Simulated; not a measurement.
## Simulated STM of Pd(110)-(1x2)-Sb surface alloy

What would an STM show on Pd(110)-(1x2)-Sb surface alloy at several biases?

Program: an electronic-structure code. Level of theory: plane-wave DFT, PBE-D3(BJ), built-in PAW, in the first sound run; inputs show where later runs differ. Results are calculated unless marked as measured.

### Step 1. Starting point

The cell holds 10 atoms: 9 Pd and 1 Sb. Cell: a = 7.780 Å, b = 2.751 Å, c = 22.801 Å, α = 90.0°, β = 90.0°, γ = 90.0°. Vacuum lies along c.

### Step 2. Relaxation

The structure is relaxed first, because levels and dipoles at a surface follow the positions of the outer atoms.

input.yaml

```yaml
crystal:
  lattice:
    - [7.78, 0.0, 0.0]
    - [0.0, 2.7506453788, 0.0]
    - [0.0, 0.0, 22.8012907576]
  atoms:
    - { symbol: Pd, position: [0.0, 0.0, 0.3727859133] }
    - { symbol: Pd, position: [0.5, 0.0, 0.3727859133] }
    - { symbol: Pd, position: [0.25, 0.5, 0.4331036692] }
    - { symbol: Pd, position: [0.75, 0.5, 0.4331036692] }
    - { symbol: Pd, position: [0.0, 0.0, 0.4934214251] }
    - { symbol: Pd, position: [0.5, 0.0, 0.4934214251] }
    - { symbol: Pd, position: [0.25, 0.5, 0.5537391809] }
    - { symbol: Pd, position: [0.75, 0.5, 0.5537391809] }
    - { symbol: Pd, position: [0.0, 0.0, 0.6140569368] }
    - { symbol: Sb, position: [0.5, 0.0, 0.6272140867] }
kpoints:
  mp_grid: { grid: [4, 10, 1] }
hamiltonian:
  xc: pbe
  dispersion: d3bj
scf:
  occupations: { method: fermi_dirac, width: 0.1 }
  convergence: { dr2_threshold: 1.0e-08 }
efield:
  axis: 3
  dipole_correction: true
  ramp_position: 0.97
  ramp_width: 0.06
relax:
  f_tol: 0.015
  max_steps: 90
  constraints: [{ sites: [0, 1, 2, 3] }]
output:
  write_potential: true
  write_density: true
  volumetric_format: npy
```

On the command line:

```console
$ dft run input.yaml --threads 4 --pin off --max-ram 6144MiB --backend cpu --events-out ev --progress --plain --runs-dir out
```

Numbers of over 12 decimals in the logs are rounded to 6 here.

What it wrote:

```text
Engine: dft, aarch64-unknown-linux-gnu
Pseudopotentials: kind: paw
Pseudopotential: Pd, paw, valence charge 18, recommended cutoff 420 eV (normal), Pd.paw
Pseudopotential: Sb, paw, valence charge 15, recommended cutoff 420 eV (normal), Sb.paw
Functional definition: PBE
  parameter kappa = 0.804
  parameter beta = 0.066725
  exchange = pbe_x(kappa = kappa, mu = beta*pi^2/3)
  correlation = pbe_c(beta = beta)
Crystal: 10 atoms, lattice volume = 487.948 Å³
Basis set: ecut = 420 eV, 9571 PW (Γ), exchange–correlation on 108×40×320 points (8 copies of the dense FFT grid, shifted against one another)
Bands: 107, of which v1, the nominal top of the filled ones, is band 89 counted from 1 (88 counted from 0)
Symmetry: 4 space group operations
Space group: Pmm2 (ITA 25), of the structure as read, at distance tolerance 7.9e-5 Å
k-points: 18 of 40
Non-local potential: Pd, projectors of the file, l = 0: 2, l = 1: 2, l = 2: 2, l = 3: 1
Non-local potential: Sb, projectors of the file, l = 0: 2, l = 1: 2, l = 2: 2, l = 3: 2
PAW form: soft (Blöchl's): semilocal exchange-correlation on the pseudo side does not see the compensation charge
PAW one-centre angular grid: Pd, 590 points (default); XC on 64 Gauss nodes
PAW one-centre angular grid: Sb, 590 points (default); XC on 64 Gauss nodes
Initial density: superposition of atomic densities (neutral atoms: chi_scale 0, normalization atom), corrected by the library's trained network
Initial wavefunctions: pseudopotential atomic-orbital guess
Functional: x = pbe(κ = 0.804, μ = 0.219515), c = pbe(β = 0.066725)
SCF iter   1: F=—  HF=-69241.931698 eV  |F-HF|=—  |Δ(HF+E_count)|=         —  Δρ=5.26e-3  dr2=7.78e-1  ethr=1.77e-3  p=0.082 e·Å  D=3.05e-2 V/Å  ΔV_dip=-0.70 eV  dr2_dipole=1.37e-1  V_vac-E_F(+/−)=3.96/4.66 eV  ⟨swp⟩=8.3  Hψ=8719  notcnv=0  defer=58
efield: sawtooth ramp at fractional position 0.9700 (set: `efield.ramp_position`, or a place that a band, a saddle search or an elastic batch's reference lends), width 0.0600; the density the first Hamiltonian is built on has a dipole p = 0.082 e·Å; the dipole correction subtracts the counter field D = 3.05e-2 V/Å, which shifts the + side's vacuum level by -0.70 eV against the − side's; the planar-averaged density in the ramp window peaks in size at 2.3e-6 e/Å³
preconditioner: auto → LDOS  [metal: Δε(μ)=0.021 eV  Ē_g=6.571 eV  σ=0.100 eV  W_gap=0.05  n_scr=74 (ndim 8)  ℏωp=16.4 eV  f_vac=0.619  D(μ)=16.44/eV (n_scr^D=108)  β→1.0]
SCF iter   2: F=—  HF=-69241.922398 eV  |F-HF|=—  |Δ(HF+E_count)|=   9.30e-3  Δρ=3.80e-3  dr2=8.96e-2  ethr=4.39e-4  p=0.055 e·Å  D=2.06e-2 V/Å  ΔV_dip=-0.47 eV  dr2_dipole=2.46e-4  V_vac-E_F(+/−)=4.28/4.75 eV  ⟨swp⟩=2.6  Hψ=2739  notcnv=0  defer=118
SCF iter   3: F=—  HF=-69241.908845 eV  |F-HF|=—  |Δ(HF+E_count)|=   1.36e-2  Δρ=1.39e-3  dr2=3.26e-2  ethr=5.06e-5  p=0.058 e·Å  D=2.17e-2 V/Å  ΔV_dip=-0.49 eV  dr2_dipole=2.41e-5  V_vac-E_F(+/−)=4.22/4.71 eV  ⟨swp⟩=2.0  Hψ=2942  notcnv=0  defer=118
SCF iter   4: F=—  HF=-69241.907439 eV  |F-HF|=—  |Δ(HF+E_count)|=   1.41e-3  Δρ=8.53e-4  dr2=1.09e-2  ethr=1.84e-5  p=0.059 e·Å  D=2.20e-2 V/Å  ΔV_dip=-0.50 eV  dr2_dipole=8.16e-5  V_vac-E_F(+/−)=4.22/4.73 eV  ⟨swp⟩=2.0  Hψ=2124  notcnv=0  defer=118
SCF iter   5: F=—  HF=-69241.907222 eV  |F-HF|=—  |Δ(HF+E_count)|=   2.17e-4  Δρ=3.87e-4  dr2=2.18e-3  ethr=6.18e-6  p=0.058 e·Å  D=2.15e-2 V/Å  ΔV_dip=-0.49 eV  dr2_dipole=5.59e-5  V_vac-E_F(+/−)=4.24/4.74 eV  ⟨swp⟩=1.7  Hψ=2044  notcnv=0  defer=118
SCF iter   6: F=—  HF=-69241.907136 eV  |F-HF|=—  |Δ(HF+E_count)|=   8.59e-5  Δρ=1.26e-4  dr2=2.33e-4  ethr=1.23e-6  p=0.058 e·Å  D=2.16e-2 V/Å  ΔV_dip=-0.49 eV  dr2_dipole=2.44e-5  V_vac-E_F(+/−)=4.25/4.74 eV  ⟨swp⟩=1.9  Hψ=2682  notcnv=0  defer=118
SCF iter   7: F=—  HF=-69241.907152 eV  |F-HF|=—  |Δ(HF+E_count)|=   1.59e-5  Δρ=4.41e-5  dr2=1.93e-5  ethr=1.32e-7  p=0.058 e·Å  D=2.16e-2 V/Å  ΔV_dip=-0.49 eV  dr2_dipole=5.32e-7  V_vac-E_F(+/−)=4.25/4.74 eV  ⟨swp⟩=1.6  Hψ=2163  notcnv=0  defer=118
SCF iter   8: F=—  HF=-69241.907213 eV  |F-HF|=—  |Δ(HF+E_count)|=   6.10e-5  Δρ=2.04e-5  dr2=4.06e-6  ethr=1.09e-8  p=0.058 e·Å  D=2.16e-2 V/Å  ΔV_dip=-0.49 eV  dr2_dipole=4.95e-8  V_vac-E_F(+/−)=4.25/4.74 eV  ⟨swp⟩=2.0  Hψ=2659  notcnv=0  defer=118
SCF iter   9: F=—  HF=-69241.907231 eV  |F-HF|=—  |Δ(HF+E_count)|=   1.80e-5  Δρ=9.05e-6  dr2=8.10e-7  ethr=2.29e-9  p=0.058 e·Å  D=2.16e-2 V/Å  ΔV_dip=-0.49 eV  dr2_dipole=5.29e-10  V_vac-E_F(+/−)=4.25/4.74 eV  ⟨swp⟩=2.2  Hψ=2652  notcnv=0  defer=109
SCF iter  10: F=—  HF=-69241.907231 eV  |F-HF|=—  |Δ(HF+E_count)|=   3.63e-7  Δρ=4.39e-6  dr2=1.80e-7  ethr=4.58e-10  p=0.058 e·Å  D=2.16e-2 V/Å  ΔV_dip=-0.49 eV  dr2_dipole=1.05e-8  V_vac-E_F(+/−)=4.25/4.74 eV  ⟨swp⟩=2.2  Hψ=2482  notcnv=0  defer=109
SCF iter  11: F=—  HF=-69241.907232 eV  |F-HF|=—  |Δ(HF+E_count)|=   1.51e-7  Δρ=1.98e-6  dr2=4.50e-8  ethr=1.02e-10  p=0.058 e·Å  D=2.16e-2 V/Å  ΔV_dip=-0.49 eV  dr2_dipole=1.77e-9  V_vac-E_F(+/−)=4.25/4.74 eV  ⟨swp⟩=2.1  Hψ=2515  notcnv=0  defer=109
SCF iter  12: F=-69241.907232 eV  HF=-69241.907232 eV  |F-HF|=4.14e-8  |Δ(HF+E_count)|=   6.11e-8  Δρ=1.05e-6  dr2=9.47e-9  ethr=5.65e-12  p=0.058 e·Å  D=2.16e-2 V/Å  ΔV_dip=-0.49 eV  dr2_dipole=3.75e-10  V_vac-E_F(+/−)=4.25/4.74 eV  ⟨swp⟩=7.8  Hψ=12571  notcnv=0
SCF 1 converged in 12 iterations: F = -69241.907232 eV  dr2 = 9.47e-9
  greatest PAW one-centre occupation: 0.999 electrons in one spin orbital (limit 2), on the Pd atom at site 8 (counted from 0), in its partial waves of l = 0
relax step   1: F+E_penalty+E_count = -69241.90723172 eV  Δ(F+E_penalty+E_count) = +0.000e0 eV  max|allowed force component| = 1.459e0 eV/Å  Δτ_max = 0.0000 Å  (12 SCF iters, accepted)
Initial density: handed on by an earlier stage of this run
Initial wavefunctions: those handed on with the density
iter 1 solved again at ethr=1.02e-4 eV; its pass at ethr=3.10e-3 eV (dr2=1.81e-1 eV) is discarded
SCF iter   1: F=—  HF=-69242.264522 eV  |F-HF|=—  |Δ(HF+E_count)|=         —  Δρ=5.96e-3  dr2=1.80e-1  ethr=1.02e-4  p=0.058 e·Å  D=2.16e-2 V/Å  ΔV_dip=-0.49 eV  dr2_dipole=7.19e-3  V_vac-E_F(+/−)=4.26/4.75 eV  ⟨swp⟩=1.3  Hψ=7776  notcnv=0  defer=112
[...]
SCF iter  10: F=—  HF=-69242.255825 eV  |F-HF|=—  |Δ(HF+E_count)|=   1.17e-7  Δρ=2.02e-6  dr2=3.93e-8  ethr=1.27e-10  p=0.051 e·Å  D=1.88e-2 V/Å  ΔV_dip=-0.43 eV  dr2_dipole=7.74e-10  V_vac-E_F(+/−)=4.36/4.79 eV  ⟨swp⟩=1.5  Hψ=1961  notcnv=0  defer=130
SCF iter  11: F=-69242.255826 eV  HF=-69242.255826 eV  |F-HF|=2.40e-8  |Δ(HF+E_count)|=   6.72e-8  Δρ=7.34e-7  dr2=5.52e-9  ethr=5.65e-12  p=0.051 e·Å  D=1.88e-2 V/Å  ΔV_dip=-0.43 eV  dr2_dipole=1.70e-10  V_vac-E_F(+/−)=4.36/4.79 eV  ⟨swp⟩=9.2  Hψ=11999  notcnv=0
SCF 3 converged in 11 iterations: F = -69242.255826 eV  dr2 = 5.52e-9
relax step   3: F+E_penalty+E_count = -69242.25582558 eV  Δ(F+E_penalty+E_count) = -1.485e-2 eV  max|allowed force component| = 7.673e-2 eV/Å  Δτ_max = 0.0576 Å  (11 SCF iters, accepted)
[...]
relax step   4: F+E_penalty+E_count = -69242.25679767 eV  Δ(F+E_penalty+E_count) = -9.721e-4 eV  max|allowed force component| = 1.814e-2 eV/Å  Δτ_max = 0.0120 Å  (9 SCF iters, accepted)
SCF iter   1: F=—  HF=-69242.257006 eV  |F-HF|=—  |Δ(HF+E_count)|=         —  Δρ=3.84e-4  dr2=9.64e-4  ethr=9.81e-6  p=0.051 e·Å  D=1.88e-2 V/Å  ΔV_dip=-0.43 eV  dr2_dipole=1.07e-4  V_vac-E_F(+/−)=4.37/4.79 eV  ⟨swp⟩=2.1  Hψ=3435  notcnv=0  defer=131
efield: sawtooth ramp at fractional position 0.9700 (set: `efield.ramp_position`, or a place that a band, a saddle search or an elastic batch's reference lends), width 0.0600; the density the first Hamiltonian is built on has a dipole p = 0.051 e·Å; the dipole correction subtracts the counter field D = 1.88e-2 V/Å, which shifts the + side's vacuum level by -0.43 eV against the − side's; the planar-averaged density in the ramp window peaks in size at 3.1e-6 e/Å³
preconditioner: auto → LDOS  [metal: Δε(μ)=0.029 eV  Ē_g=6.847 eV  σ=0.100 eV  W_gap=0.07  n_scr=74 (ndim 8)  ℏωp=16.4 eV  f_vac=0.625  D(μ)=15.48/eV (n_scr^D=86)  β→1.0]
SCF iter   2: F=—  HF=-69242.256944 eV  |F-HF|=—  |Δ(HF+E_count)|=   6.20e-5  Δρ=1.77e-4  dr2=2.96e-4  ethr=5.45e-7  p=0.051 e·Å  D=1.90e-2 V/Å  ΔV_dip=-0.43 eV  dr2_dipole=1.51e-5  V_vac-E_F(+/−)=4.36/4.80 eV  ⟨swp⟩=2.0  Hψ=3365  notcnv=0  defer=131
SCF iter   3: F=—  HF=-69242.256904 eV  |F-HF|=—  |Δ(HF+E_count)|=   3.97e-5  Δρ=9.21e-5  dr2=7.51e-5  ethr=1.67e-7  p=0.051 e·Å  D=1.87e-2 V/Å  ΔV_dip=-0.43 eV  dr2_dipole=2.75e-6  V_vac-E_F(+/−)=4.37/4.79 eV  ⟨swp⟩=2.2  Hψ=3206  notcnv=0  defer=131
SCF iter   4: F=—  HF=-69242.256948 eV  |F-HF|=—  |Δ(HF+E_count)|=   4.39e-5  Δρ=3.19e-5  dr2=1.01e-5  ethr=4.24e-8  p=0.051 e·Å  D=1.88e-2 V/Å  ΔV_dip=-0.43 eV  dr2_dipole=4.51e-7  V_vac-E_F(+/−)=4.37/4.79 eV  ⟨swp⟩=2.5  Hψ=2798  notcnv=0  defer=131
SCF iter   5: F=—  HF=-69242.256940 eV  |F-HF|=—  |Δ(HF+E_count)|=   8.06e-6  Δρ=1.14e-5  dr2=1.29e-6  ethr=5.71e-9  p=0.051 e·Å  D=1.88e-2 V/Å  ΔV_dip=-0.43 eV  dr2_dipole=4.97e-8  V_vac-E_F(+/−)=4.37/4.79 eV  ⟨swp⟩=2.0  Hψ=2863  notcnv=0  defer=131
SCF iter   6: F=—  HF=-69242.256942 eV  |F-HF|=—  |Δ(HF+E_count)|=   1.93e-6  Δρ=4.84e-6  dr2=2.62e-7  ethr=7.28e-10  p=0.051 e·Å  D=1.88e-2 V/Å  ΔV_dip=-0.43 eV  dr2_dipole=3.55e-12  V_vac-E_F(+/−)=4.37/4.79 eV  ⟨swp⟩=2.0  Hψ=2571  notcnv=0  defer=131
SCF iter   7: F=—  HF=-69242.256943 eV  |F-HF|=—  |Δ(HF+E_count)|=   4.98e-7  Δρ=2.34e-6  dr2=7.02e-8  ethr=1.48e-10  p=0.051 e·Å  D=1.88e-2 V/Å  ΔV_dip=-0.43 eV  dr2_dipole=2.11e-9  V_vac-E_F(+/−)=4.37/4.79 eV  ⟨swp⟩=1.7  Hψ=2255  notcnv=0  defer=131
SCF iter   8: F=-69242.256943 eV  HF=-69242.256943 eV  |F-HF|=3.00e-8  |Δ(HF+E_count)|=   1.19e-7  Δρ=7.95e-7  dr2=8.43e-9  ethr=5.65e-12  p=0.051 e·Å  D=1.88e-2 V/Å  ΔV_dip=-0.43 eV  dr2_dipole=5.32e-10  V_vac-E_F(+/−)=4.37/4.79 eV  ⟨swp⟩=8.1  Hψ=12709  notcnv=0
SCF 5 converged in 8 iterations: F = -69242.256943 eV  dr2 = 8.43e-9
relax step   5: F+E_penalty+E_count = -69242.25694267 eV  Δ(F+E_penalty+E_count) = -1.450e-4 eV  max|allowed force component| = 6.667e-3 eV/Å  Δτ_max = 0.0058 Å  (8 SCF iters, accepted)
NSCF: frozen V_eff on 18 k-points
the band table was solved once a step of the walk had ended and its energy, with any forces and stress, was formed, with the checks that follow a solve (10632 applications of the Hamiltonian). They found nothing against the state; the energy, forces and stress were not computed again (output.eigenvalues in the input reference)
WARN: The output density's exchange-correlation potential varies sharply where the density is thin. Do not read a vacuum level from v_tot or v_xc, or from such a field of the output density. On a cell that repeats whose density bears no net charge and no dipole along the vacuum's axis use v_es (v_loc + v_h of the components); under efield.dipole_correction with no amplitude use v_es + v_field, which holds any externa [...]
SCF converged after 8 iterations
Free energy (F): -69242.256943 eV
Harris-Foulkes:  -69242.256943 eV  (|F-HF|=3.00e-8)
Internal energy: -69241.758752 eV  (E = F + TS)
E sigma→0 (E₀):  -69242.007847 eV
Entropy (-TS):   -0.498191 eV (-49.819 meV/atom)
Fermi energy:    2.936841 eV
Dipole field:    D = 0.018790 V/Å  (p = 0.050670 e·Å, saw-weighted, corrected)
Work function:   Φ+ = 4.3667 eV   Φ− = 4.7952 eV
Levels:          The Fermi level and band energies are counted from a zero that moves with the ramp; work functions are not
--- Per-component energies (eV) ---
  E_band       = -4204.228034
  E_kinetic    = 4836.151260
  E_local      = -264254.884646  (includes V_loc(G=0)·N_el)
  E_nonlocal   = 2322.836445
  E_hartree    = 129177.889676
  E_xc         = -1653.689712
  E_vxc        = -1996.643714  (∫ρ·V_xc dr)
  E_paw        = -38332.983975  (= ΣΔE_a)
  E_vpaw       = -3468.053000  (= ΣTr[D̂ρ^β])
  E_aug_tail   = 0.001958  (compensation charges beyond the density's cutoff)
  E_efield     = 0.000476  (sawtooth field / dipole correction)
  E_vefield    = 0.567629  (∫n·V_field dr)
  E_ewald      = 98667.499557
  E_disp       = -4.579790  (pairwise vdW)
  E_smearing   = -0.498191  (= −TS)
  E_closure    = -0.000000  (closes the sum)
  Σ components = -69242.256943   (vs F -69242.256943, Δ=0.00e0)
--- Forces (eV/Å), atoms counted from 1 ---
  atom   1  Pd     0.00000000     0.00000000     0.40868043
  atom   2  Pd     0.00000000     0.00000000     0.29919393
  atom   3  Pd     0.06431355     0.00000000    -0.35744517
  atom   4  Pd    -0.06431355     0.00000000    -0.35744517
  atom   5  Pd     0.00000000     0.00000000    -0.00666689
  atom   6  Pd     0.00000000     0.00000000    -0.00201442
  atom   7  Pd    -0.00500238     0.00000000     0.00313284
  atom   8  Pd     0.00500238     0.00000000     0.00313284
  atom   9  Pd     0.00000000     0.00000000     0.00412227
  atom  10  Sb     0.00000000     0.00000000     0.00529112
  max |Σ_I F_I| component: 1.82e-5 eV/Å
--- Band table (eV; the first three rows and the last of 18) ---
  k-point 0: bands = [... 85 lower, 2.5471, 2.7308, 2.7578, 2.7989, 2.7994, 2.8453, 3.0139, 3.0923, ... 14 higher]
  k-point 1: bands = [... 85 lower, 2.3795, 2.4421, 2.5925, 2.7229, 2.7905, 2.9605, 3.4065, 3.4334, ... 14 higher]
  k-point 2: bands = [... 85 lower, 2.4256, 2.4622, 2.5637, 2.8694, 2.9791, 3.1375, 4.0604, 4.1830, ... 14 higher]
  k-point 17: bands = [... 85 lower, 2.9793, 2.9990, 3.0628, 4.4337, 4.7529, 5.3299, 5.5518, 6.2211, ... 14 higher]
--- Relaxed structure (5 steps of the walk, 5 accepted, 0 SCFs on fresh bases) ---
  F+E_penalty+E_count = -69242.25694267 eV   max|allowed force component| = 6.667e-3 eV/Å
  atoms:
    - { symbol: Pd, position: [0.0, 0.0, 0.3727859133] }
    - { symbol: Pd, position: [0.5, 0.0, 0.3727859133] }
    - { symbol: Pd, position: [0.25, 0.5, 0.4331036692] }
    - { symbol: Pd, position: [0.75, 0.5, 0.4331036692] }
    - { symbol: Pd, position: [0.0, 0.0, 0.493635] }
    - { symbol: Pd, position: [0.5, 0.0, 0.493968] }
    - { symbol: Pd, position: [0.251243, 0.5, 0.558567] }
    - { symbol: Pd, position: [0.748757, 0.5, 0.558567] }
    - { symbol: Pd, position: [0.0, 0.0, 0.613624] }
    - { symbol: Sb, position: [0.5, 0.0, 0.615658] }
```

Wall time 2.3 min (4 threads of Arm Neoverse V1, shared host); peak memory 1.6 GiB; 9.1 min of CPU time.

Step by step:

| step | energy less that of the first step (eV) | largest force component (eV/Å) |
| --- | --- | --- |
| 1 | 0.0000 | 1.4591 |
| 2 | -0.3337 | 0.2213 |
| 3 | -0.3486 | 0.0767 |
| 4 | -0.3496 | 0.0181 |
| 5 | -0.3497 | 0.0067 |

The run keeps the 4 symmetry operations that it works with, so distortions that break them were not tested.

The atoms that moved most (Å):

| atom | dx | dy | dz | length |
| --- | --- | --- | --- | --- |
| Sb10 | 0.000 | 0.000 | -0.264 | 0.264 |
| Pd7 | 0.010 | 0.000 | 0.110 | 0.110 |
| Pd8 | -0.010 | 0.000 | 0.110 | 0.110 |
| Pd6 | 0.000 | 0.000 | 0.012 | 0.012 |
| Pd9 | 0.000 | 0.000 | -0.010 | 0.010 |

This step gave:

```
energy at zero smearing        : -69242.0078 eV
work function, upper face      : 4.367 eV
work function, lower face      : 4.795 eV
dipole along the normal        : 0.05067 e·Å
step between the vacuum levels : -0.4284 eV
```

The relaxation took 5 steps and lowered the energy by 0.35 eV; the largest force on the free atoms ends at 0.0067 eV/Å.

The work function of the upper face is 4.37 eV.

[end of part 1 of 3]

[Logs are printed without paths, hosts, clocks, repeated set-up lines and the standing remarks that a program may print on its own settings, such as how far it seeks lower states.]

[Hosts, paths, dates, database ids (printed as entryN), source tags and the programs' standing remarks are cut or masked in the printed files.]
